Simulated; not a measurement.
# Calculated records

```xyz
7
Lattice="-2.322 2.322 7.605 2.322 -2.322 7.605 2.322 2.322 -7.605" Properties=species:S:1:pos:R:3 pbc="T T T" subject="Sr2IrS4, from a guessed structure to a relaxed one" method="DFT, PBE, plane-wave PAW, files of the set soft_1, scalar-relativistic, no spin, cell and ions relaxed at zero pressure; PAW set soft_1 (and 1 further level or step)" program="unnamed code" settings_of_one_run="cutoff 420 eV, 8×8×8 k-mesh, Fermi-Dirac occupations, smearing width 0.05 eV, PAW set soft 1" cost="2 runs, 39 s in all on 4 threads of Arm Neoverse V2, shared host (the runs of this entry)" notes="This run has no spin polarisation although its electron count is odd. Bands cross the Fermi level, so it is a metal or semimetal at this level. The electron count is odd, which forces that without spin polarisation or a larger cell. Spin-orbit coupling is left out, which can matter for elements this heavy. The runs have no spin, and magnetism wasn’t tested." space_group_relaxed="I4/mmm" conventional_cell="a = 4.644, b = 4.644, c = 15.210 Å; α = 90.0°, β = 90.0°, γ = 90.0°" volume_per_atom="23.43 Å³ (guess 22.56)"
Ir    0.000    0.000    0.000
Sr    0.000    0.000    5.417
Sr    0.000    0.000    9.794
S     0.000    0.000    2.485
S     0.000    0.000   12.725
S     0.000    2.322    0.000
S     2.322    0.000    0.000
```

```xyz
7
Lattice="-2.323 2.323 7.600 2.323 -2.323 7.600 2.323 2.323 -7.600" Properties=species:S:1:pos:R:3 pbc="T T T" subject="Sr2IrS4: relaxing a made-up structure" method="DFT, PBE, plane-wave PAW, files of the set soft_1, scalar-relativistic, no spin, cell and ions relaxed at zero pressure; PAW set soft_1 (and 1 further level or step)" program="unnamed code" settings_of_one_run="cutoff 420 eV, 8×8×8 k-mesh, Fermi-Dirac occupations, smearing width 0.05 eV, PAW set soft 1" cost="2 runs, 43 s in all on 4 threads of Arm Neoverse V2, shared host (the runs of this entry)" notes="This run has no spin polarisation although its electron count is odd. Bands cross the Fermi level, so it is a metal or semimetal at this level. The electron count is odd, which forces that without spin polarisation or a larger cell. Spin-orbit coupling is left out, which can matter for elements this heavy. The runs have no spin, and magnetism wasn’t tested." space_group_relaxed="I4/mmm" conventional_cell="a = 4.645, b = 4.645, c = 15.200 Å; α = 90.0°, β = 90.0°, γ = 90.0°" volume_per_atom="23.43 Å³ (guess 21.71)"
Ir    0.000    0.000    0.000
Sr    0.000    0.000    5.413
Sr    0.000    0.000    9.787
S     0.000    0.000    2.485
S     0.000    0.000   12.716
S     0.000    2.323    0.000
S     2.323    0.000    0.000
```

[Logs are printed without paths, hosts, clocks, repeated set-up lines and the standing remarks that a program may print on its own settings, such as how far it seeks lower states.]

[Hosts, paths, dates, database ids (printed as entryN), source tags and the programs' standing remarks are cut or masked in the printed files.]
